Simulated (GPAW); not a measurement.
An input for GPAW 26.7.0 (CrSe2 (2H monolayer)):

```python
import json
import numpy as np
from gpaw.mpi import world
from gpaw.response.g0w0 import G0W0

gw = G0W0('full.gpw',
    filename='gw',
    kpts=[0, 6],
    bands=(7, 11),
    ecut=48,
    nbands=96,
    truncation='2D',
    integrate_gamma='sphere',
    q0_correction=True,
    frequencies={'type': 'nonlinear', 'domega0': 0.15, 'omega2': 15.0},
    eta=0.1,
    nblocksmax=True)
gw.calculate()
res = {mode: {k: v for k, v in r.items() if k != 'sigma_eskwn'}
       for mode, r in gw.all_results.items()}

if world.rank == 0:
    with open('result.json', 'w') as f:
        json.dump(res, f, default=lambda x: x.tolist())
```

```sh
mpirun -n 4 gpaw python run.py
```

The stored states that it reads are on a 9×9×1 mesh. The cell holds 3 atoms: 1 Cr and 2 Se. Cell: a = 3.210 Å, b = 3.210 Å, c = 14.300 Å, α = 90.0°, β = 90.0°, γ = 120.0°. Vacuum lies along c.

Question: Estimate wall time and host memory on 4 MPI ranks of Arm Neoverse V1, shared host.

It took 59 s; on shared hardware allow 29 s to 2 min. Peak host memory was 1.5 GiB.

The screening grows as filled bands × empty bands × pairs of k points, times the square of the screening basis for the matrix.

[Paths, hosts, dates, memory and timing lines, banners, echoed tables and standing remarks are left out of the program output.]

[Logs are printed without paths, hosts, clocks, repeated set-up lines and the standing remarks that a program may print on its own settings, such as how far it seeks lower states.]

[Runs of the session that timed out or met a known fault of the program may be left out.]

[Hosts, paths, dates, database ids (printed as entryN), source tags and the programs' standing remarks are cut or masked in the printed files.]
